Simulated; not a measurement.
# Band extrema and thermoelectric coefficients of CdTe

Wanted: the gap, valleys, effective masses and constant-relaxation-time transport of CdTe.

Calculated with an electronic-structure code; DFT r2SCAN, scalar-relativistic, plane waves, PAW; PAW set soft_1.

### Step 1. The structure

The structure is cubic, space group F-43m (No. 216). Conventional cell: a = 6.482 Å, b = 6.482 Å, c = 6.482 Å, α = 90.00°, β = 90.00°, γ = 90.00°. Nearest to Cd lie 4 Te at 2.81 Å. Nearest to Te lie 4 Cd at 2.81 Å. Farther neighbours and most contacts between anions are not listed.

### Step 2. A first look on a coarse mesh

A coarse mesh with broad smearing shows cheaply whether there is a gap and how far the cell is from rest. The later settings follow from it.

input.yaml reads:

```yaml
crystal:
  lattice:
    - [0.0, 3.241, 3.241]
    - [3.241, 0.0, 3.241]
    - [3.241, 3.241, 0.0]
  atoms:
    - { symbol: Cd, position: [0.0, 0.0, 0.0] }
    - { symbol: Te, position: [0.25, 0.25, 0.25] }
kpoints:
  mp_grid: { grid: [6, 6, 6] }
hamiltonian:
  xc: r2scan
  pseudopotentials: { kind: paw, paw: { folder: soft_1 } }
scf:
  occupations: { method: gaussian, width: 0.1 }
output:
  forces: true
  stress: true
  eigenvalues: true
```

Launch:

```console
$ dft run input.yaml --threads 4 --pin off --max-ram 9216MiB --backend cpu --events-out ev --progress --plain --runs-dir out
```

Numbers of over 12 decimals in the logs are rounded to 6 here.

The program printed:

```text
Engine: dft, x86_64-unknown-linux-gnu
Pseudopotentials: kind: paw
Pseudopotential: Cd, paw, valence charge 20, recommended cutoff 500 eV (meta_gga), soft_1/Cd.paw
Pseudopotential: Te, paw, valence charge 16, recommended cutoff 500 eV (meta_gga), soft_1/Te.paw
Functional definition: r2SCAN
  parameter k0 = 0.174
  parameter k1 = 0.065
  parameter a1 = 4.9479
  exchange = r2scan_x(k0 = k0, k1 = k1, a1 = a1)
  correlation = r2scan_c
Crystal: 2 atoms, lattice volume = 68.087 Å³
Basis set: ecut = 500 eV, 1759 PW (Γ), exchange–correlation on 144×144×144 points (64 copies of the dense FFT grid, shifted against one another)
Bands: 22, of which v1, the nominal top of the filled ones, is band 18 counted from 1 (17 counted from 0)
Symmetry: 24 space group operations
Space group: F-43m (ITA 216), of the structure as read, at distance tolerance 4.1e-5 Å
k-points: 16 of 216 (time reversal used)
Non-local potential: Cd, projectors of the file, l = 0: 3, l = 1: 2, l = 2: 2, l = 3: 1
Non-local potential: Te, projectors of the file, l = 0: 2, l = 1: 2, l = 2: 2, l = 3: 1
PAW form: soft (Blöchl's): semilocal exchange-correlation on the pseudo side does not see the compensation charge
PAW frozen core: Cd, regenerated for the run's functional (the file was generated under x = pbe(κ = 0.804, μ = 0.219515), c = pbe(β = 0.066725))
PAW frozen core: Te, regenerated for the run's functional (the file was generated under x = pbe(κ = 0.804, μ = 0.219515), c = pbe(β = 0.066725))
PAW one-centre angular grid: Cd, 590 points (default); XC on 160 Gauss nodes
PAW one-centre angular grid: Te, 590 points (default); XC on 160 Gauss nodes
Initial density: superposition of atomic densities (chi_scale 0.1, normalization cell, long waves kept (reshape's long-wave potential 0.00 eV rms))
Initial wavefunctions: pseudopotential atomic-orbital guess
Functional: x = r2scan, c = r2scan; τ floored in thin density (d = 2e-4 eV/Å³)
iter 1 solved again at ethr=6.61e-4 eV; its pass at ethr=3.10e-3 eV (dr2=2.38e-1 eV) is discarded
SCF iter   1: F=—  HF=-15264.194259 eV  |F-HF|=—  |Δ(HF+E_count)|=         —  Δρ=2.31e-2  dr2=2.39e-1  dr2_τ=7.60e-3  ethr=6.61e-4  ⟨swp⟩=1.1  Hψ=2224  notcnv=0
preconditioner: auto → none  [insulator: Δε(μ)=1.019 eV  Ē_g=12.249 eV  σ=0.100 eV  W_gap=1.00  n_scr=14 (ndim 8)  ℏωp=19.1 eV  f_vac=0.156  D(μ)=0.00/eV (n_scr^D=0)  ε∞_Penn≈3.4]
SCF iter   2: F=—  HF=-15264.247101 eV  |F-HF|=—  |Δ(HF+E_count)|=   5.28e-2  Δρ=1.01e-2  dr2=4.81e-2  dr2_τ=4.32e-3  ethr=6.61e-4  ⟨swp⟩=4.0  Hψ=762  notcnv=0
SCF iter   3: F=—  HF=-15264.267101 eV  |F-HF|=—  |Δ(HF+E_count)|=   2.00e-2  Δρ=4.97e-3  dr2=9.30e-3  dr2_τ=4.34e-4  ethr=1.34e-4  ⟨swp⟩=2.0  Hψ=629  notcnv=0
SCF iter   4: F=—  HF=-15264.271085 eV  |F-HF|=—  |Δ(HF+E_count)|=   3.98e-3  Δρ=5.94e-4  dr2=9.15e-5  dr2_τ=9.41e-6  ethr=2.58e-5  ⟨swp⟩=2.6  Hψ=697  notcnv=0
SCF iter   5: F=—  HF=-15264.271142 eV  |F-HF|=—  |Δ(HF+E_count)|=   5.71e-5  Δρ=1.33e-4  dr2=8.78e-6  dr2_τ=1.79e-7  ethr=2.54e-7  ⟨swp⟩=2.0  Hψ=537  notcnv=0
SCF iter   6: F=—  HF=-15264.271141 eV  |F-HF|=—  |Δ(HF+E_count)|=   8.44e-7  Δρ=2.79e-5  dr2=1.90e-7  dr2_τ=1.93e-8  ethr=2.44e-8  ⟨swp⟩=2.0  Hψ=580  notcnv=0
SCF iter   7: F=-15264.271142 eV  HF=-15264.271142 eV  |F-HF|=2.38e-9  |Δ(HF+E_count)|=   1.87e-7  Δρ=5.09e-6  dr2=9.33e-9  dr2_τ=7.74e-10  ethr=2.78e-10  ⟨swp⟩=8.6  Hψ=1760  notcnv=0
SCF 1 converged in 7 iterations: F = -15264.271142 eV  dr2 = 9.33e-9
  greatest PAW one-centre occupation: 1.002 electrons in one spin orbital (limit 2), on the Cd atom at site 0 (counted from 0), in its partial waves of l = 0
SCF converged after 7 iterations
Free energy (F): -15264.271142 eV
Harris-Foulkes:  -15264.271142 eV  (|F-HF|=2.38e-9)
Internal energy: -15264.271142 eV  (E = F + TS)
E sigma→0 (E₀):  -15264.271142 eV
Fermi energy:    7.839385 eV
--- Per-component energies (eV) ---
  E_band       = -827.324765
  E_kinetic    = 612.786239
  E_local      = -5813.224916  (includes V_loc(G=0)·N_el)
  E_nonlocal   = 188.069067
  E_hartree    = 2739.901505
  E_xc         = -261.261529
  E_vxc        = -324.657801  (∫ρ·V_xc dr)
  E_paw        = -8819.444407  (= ΣΔE_a)
  E_vpaw       = -991.486740  (= ΣTr[D̂ρ^β])
  E_aug_tail   = 0.000034  (compensation charges beyond the density's cutoff)
  E_vtau       = 21.391470  (kinetic-family band-sum trace: ∫τ·v_τ [+ j·A + Jᵃ·Aᵃ] dr)
  E_ewald      = -3910.817245
  E_core_change = -0.279891  (= ΣΔE_core)
  E_smearing   = -0.000000  (= −TS)
  E_closure    = 0.000000  (closes the sum)
  Σ components = -15264.271142   (vs F -15264.271142, Δ=0.00e0)
--- Forces (eV/Å), atoms counted from 1 ---
  atom   1  Cd     0.00000000     0.00000000    -0.00000000
  atom   2  Te    -0.00000000     0.00000000     0.00000000
  max |Σ_I F_I| component: 3.70e-17 eV/Å
--- Stress (GPa, compression-positive) ---
        1.555115      -0.000000      -0.000000
        0.000000       1.555115       0.000000
       -0.000000       0.000000       1.555115
  P = ⅓ Tr σ = 1.5551 GPa (15.551 kbar)
--- Band table (eV; the first three rows and the last of 16) ---
  k-point 0: bands = [... 14 lower, -1.1029, 7.1990, 7.1990, 7.1990, 8.4713, 12.2456, 12.2456, 12.2456]
  k-point 1: bands = [... 14 lower, -1.1039, 5.5200, 6.9690, 6.9690, 9.4899, 12.3342, 12.5910, 12.5910]
  k-point 2: bands = [... 14 lower, -0.9908, 3.5954, 6.5802, 6.5802, 9.5553, 12.8595, 12.8595, 13.8816]
  k-point 15: bands = [... 14 lower, -0.5085, 2.9529, 4.9332, 5.0372, 11.2858, 11.2943, 14.4029, 14.6567]
```

Run time: 4.2 s. Hardware: 4 threads of Intel Xeon at 2.50GHz (Skylake/Cascade Lake), shared host; peak memory 0.56 GiB.

The column dr2 measures how far the density is from self-consistency, as an energy; F and HF (Harris–Foulkes) agree once it is small.

Numbers from this step:

```
free energy                         : -15264.2711 eV
pressure                            : 1.555 GPa
energy per atom                     : -7632.1356 eV
volume per atom                     : 34.04 Å³/atom
VBM k                               : 0, 0, 0
CBM k                               : 0, 0, 0
gap on the ground-state mesh        : 1.272 eV
direct gap on the ground-state mesh : 1.272 eV
```

The cell starts compressed (1.6 GPa), and the mesh shows a gap of 1.27 eV.

### Step 3. Relaxation

Band edges move by tens of meV for each per cent of volume, so cell and ions are relaxed before anything is read from the bands.

input.yaml, as its differences from that of step 2:

```diff
@@ -14,3 +14,3 @@
 scf:
-  occupations: { method: gaussian, width: 0.1 }
+  occupations: { method: gaussian, width: 0.02 }
 output:
@@ -19 +19,6 @@
   eigenvalues: true
+relax:
+  adjacent_minimum: "off"
+  f_tol: 0.005
+  max_steps: 80
+  cell: { stress_tol: 0.05 }
```

The program printed:

```text
[...]
Crystal: 2 atoms, lattice volume = 68.087 Å³
Basis set: ecut = 500 eV, 1759 PW (Γ), exchange–correlation on 144×144×144 points (64 copies of the dense FFT grid, shifted against one another)
Bands: 22, of which v1, the nominal top of the filled ones, is band 18 counted from 1 (17 counted from 0)
Symmetry: 24 space group operations
[...]
k-points: 16 of 216 (time reversal used)
[...]
SCF iter   7: F=-15264.271142 eV  HF=-15264.271142 eV  |F-HF|=6.34e-9  |Δ(HF+E_count)|=   1.75e-7  Δρ=5.49e-6  dr2=8.98e-9  dr2_τ=2.60e-9  ethr=2.78e-10  ⟨swp⟩=7.5  Hψ=1715  notcnv=0
SCF 1 converged in 7 iterations: F = -15264.271142 eV  dr2 = 8.98e-9
[...]
relax step   1: F+E_penalty+E_count = -15264.27114165 eV  Δ(F+E_penalty+E_count) = +0.000e0 eV  max|allowed force component| = 1.573e-16 eV/Å  Δτ_max = 0.0000 Å  P = +1.555 GPa  Ω = 68.087 Å³  (7 SCF iters, dr2 threshold 1.00e-7 eV, accepted)
Crystal: 2 atoms, lattice volume = 71.917 Å³
Basis set: ecut = 500 eV, 1837 PW (Γ), exchange–correlation on 144×144×144 points (64 copies of the dense FFT grid, shifted against one another)
[...]
SCF iter   8: F=-15264.278330 eV  HF=-15264.278330 eV  |F-HF|=1.29e-9  |Δ(HF+E_count)|=   3.50e-8  Δρ=1.81e-6  dr2=1.82e-9  dr2_τ=1.63e-11  ethr=5.56e-10  ⟨swp⟩=5.2  Hψ=1283  notcnv=0
SCF 2 converged in 8 iterations: F = -15264.278330 eV  dr2 = 1.82e-9
relax step   2: F+E_penalty+E_count = -15264.27833029 eV  Δ(F+E_penalty+E_count) = -7.189e-3 eV  max|allowed force component| = 7.286e-17 eV/Å  Δτ_max = 0.0000 Å  P = -0.744 GPa  Ω = 71.917 Å³  energy of the carried Pulay correction = -1.107e-3 eV  (8 SCF iters, dr2 threshold 2.00e-7 eV, accepted)
Crystal: 2 atoms, lattice volume = 70.631 Å³
Basis set: ecut = 500 eV, 1807 PW (Γ), exchange–correlation on 144×144×144 points (64 copies of the dense FFT grid, shifted against one another)
[...]
SCF iter   6: F=-15264.281926 eV  HF=-15264.281926 eV  |F-HF|=6.59e-8  |Δ(HF+E_count)|=   1.73e-7  Δρ=1.31e-5  dr2=1.36e-7  dr2_τ=5.53e-10  ethr=5.56e-10  ⟨swp⟩=3.0  Hψ=1325  notcnv=0
SCF 3 converged in 6 iterations: F = -15264.281926 eV  dr2 = 1.36e-7
relax step   3: F+E_penalty+E_count = -15264.28192623 eV  Δ(F+E_penalty+E_count) = -3.596e-3 eV  max|allowed force component| = 6.592e-17 eV/Å  Δτ_max = 0.0000 Å  P = -0.049 GPa  Ω = 70.631 Å³  energy of the carried Pulay correction = -7.422e-4 eV  (6 SCF iters, dr2 threshold 2.00e-7 eV, accepted)
[...]
SCF iter   6: F=-15264.282683 eV  HF=-15264.282683 eV  |F-HF|=1.02e-10  |Δ(HF+E_count)|=  5.37e-10  Δρ=1.70e-7  dr2=2.81e-12  dr2_τ=6.70e-12  ethr=1.00e-12  ⟨swp⟩=7.8  Hψ=1804  notcnv=0
SCF 4 converged in 6 iterations: F = -15264.282683 eV  dr2 = 2.81e-12
relax step   4: F+E_penalty+E_count = -15264.28268260 eV  Δ(F+E_penalty+E_count) = -7.564e-4 eV  max|allowed force component| = 7.286e-17 eV/Å  Δτ_max = 0.0000 Å  P = -0.046 GPa  Ω = 70.631 Å³  stress off target by 4.57e-2 GPa  SCF on the basis re-selected at this cell (its energy is not comparable with the rows above)  (6 SCF iters)
basis re-selected at this cell: Δ(F+E_penalty+E_count) = -7.564e-4 eV, ΔP = +0.004 GPa vs the last step (what re-selecting the basis moved, of the pressure what is left beyond the Pulay correction that the steps carried, after the strain that the cell walked since its last selection, with what the two solves' SCF thresholds leave and, on support functions, any second-order correction that the steps lacked; it is no m [...]
SCF converged after 6 iterations
Free energy (F): -15264.282683 eV
[...]
Internal energy: -15264.282683 eV  (E = F + TS)
E sigma→0 (E₀):  -15264.282683 eV
Fermi energy:    7.265437 eV
[...]
--- Stress (GPa, compression-positive) ---
       -0.045671      -0.000000      -0.000000
       -0.000000      -0.045671       0.000000
       -0.000000       0.000000      -0.045671
  P = ⅓ Tr σ = -0.0457 GPa (-0.457 kbar)
--- Band table (eV; the first three rows and the last of 16) ---
  k-point 0: bands = [... 14 lower, -1.5250, 6.6884, 6.6884, 6.6884, 7.8421, 11.7587, 11.7587, 11.7587]
  k-point 1: bands = [... 14 lower, -1.5259, 5.0604, 6.4755, 6.4755, 8.8782, 11.8022, 12.0878, 12.0878]
  k-point 2: bands = [... 14 lower, -1.4112, 3.2352, 6.1129, 6.1129, 8.9916, 12.3540, 12.3540, 13.2645]
  k-point 15: bands = [... 14 lower, -0.9811, 2.6225, 4.5633, 4.6739, 10.7051, 10.8137, 13.8135, 14.0818]
--- Relaxed structure (3 steps of the walk, 3 accepted, 1 SCFs on fresh bases) ---
  F+E_penalty+E_count = -15264.28268260 eV   max|allowed force component| = 7.286e-17 eV/Å   (the final SCF, on the basis selected at the relaxed cell)
  cell:  # Å, volume = 70.6312 Å³
    - [0, 3.280869, 3.280869]
    - [3.280869, 0, 3.280869]
    - [3.280869, 3.280869, 0]
  atoms:
    - { symbol: Cd, position: [0, 0, 0] }
    - { symbol: Te, position: [0.250000, 0.250000, 0.250000] }
```

The job ended after 21 s (4 threads; peak memory 0.59 GiB; 68 s of CPU time).

The steps of the relaxation:

| step | energy less that of the first step (eV) | largest force component (eV/Å) | pressure (GPa) | volume (Å³) |
| --- | --- | --- | --- | --- |
| 1 | 0.0000 | 0.0000 | 1.56 | 68.09 |
| 2 | -0.0072 | 0.0000 | -0.74 | 71.92 |
| 3 | -0.0108 | 0.0000 | -0.05 | 70.63 |
| 4* | -0.0115 | 0.0000 | -0.05 | 70.63 |

Relaxation steps marked * repeat the geometry before them on a plane-wave basis chosen anew for their cell, so energy and pressure can jump there.

The run keeps the 24 symmetry operations that it works with, so distortions that break them were not tested.

| conventional cell, symmetrised | before | after | change |
| --- | --- | --- | --- |
| a (Å) | 6.482 | 6.562 | +1.2 % |
| b (Å) | 6.482 | 6.562 | +1.2 % |
| c (Å) | 6.482 | 6.562 | +1.2 % |
| volume (Å³/atom) | 34.04 | 35.32 | +3.7 % |

Final coordinates:

```
Cd Te
1.0
     0.00000    3.28087    3.28087
     3.28087    0.00000    3.28087
     3.28087    3.28087    0.00000
Cd Te
1 1
Direct
  0.00000 0.00000 0.00000
  0.25000 0.25000 0.25000
```

Numbers from this step:

| Quantity | Value |
| --- | --- |
| free energy | -15264.2827 eV |
| pressure | -0.04567 GPa |
| energy per atom | -7632.1413 eV |
| volume per atom | 35.32 Å³/atom |
| gap on the ground-state mesh | 1.154 eV |
| direct gap on the ground-state mesh | 1.154 eV |

The relaxation ends with a pressure of -0.05 GPa.

[end of part 1 of 3]

[Launcher and loader lines and one remark on files are left out of these logs.]

[Logs are printed without paths, hosts, clocks, repeated set-up lines and the standing remarks that a program may print on its own settings, such as how far it seeks lower states.]

[Hosts, paths, dates, database ids (printed as entryN), source tags and the programs' standing remarks are cut or masked in the printed files.]
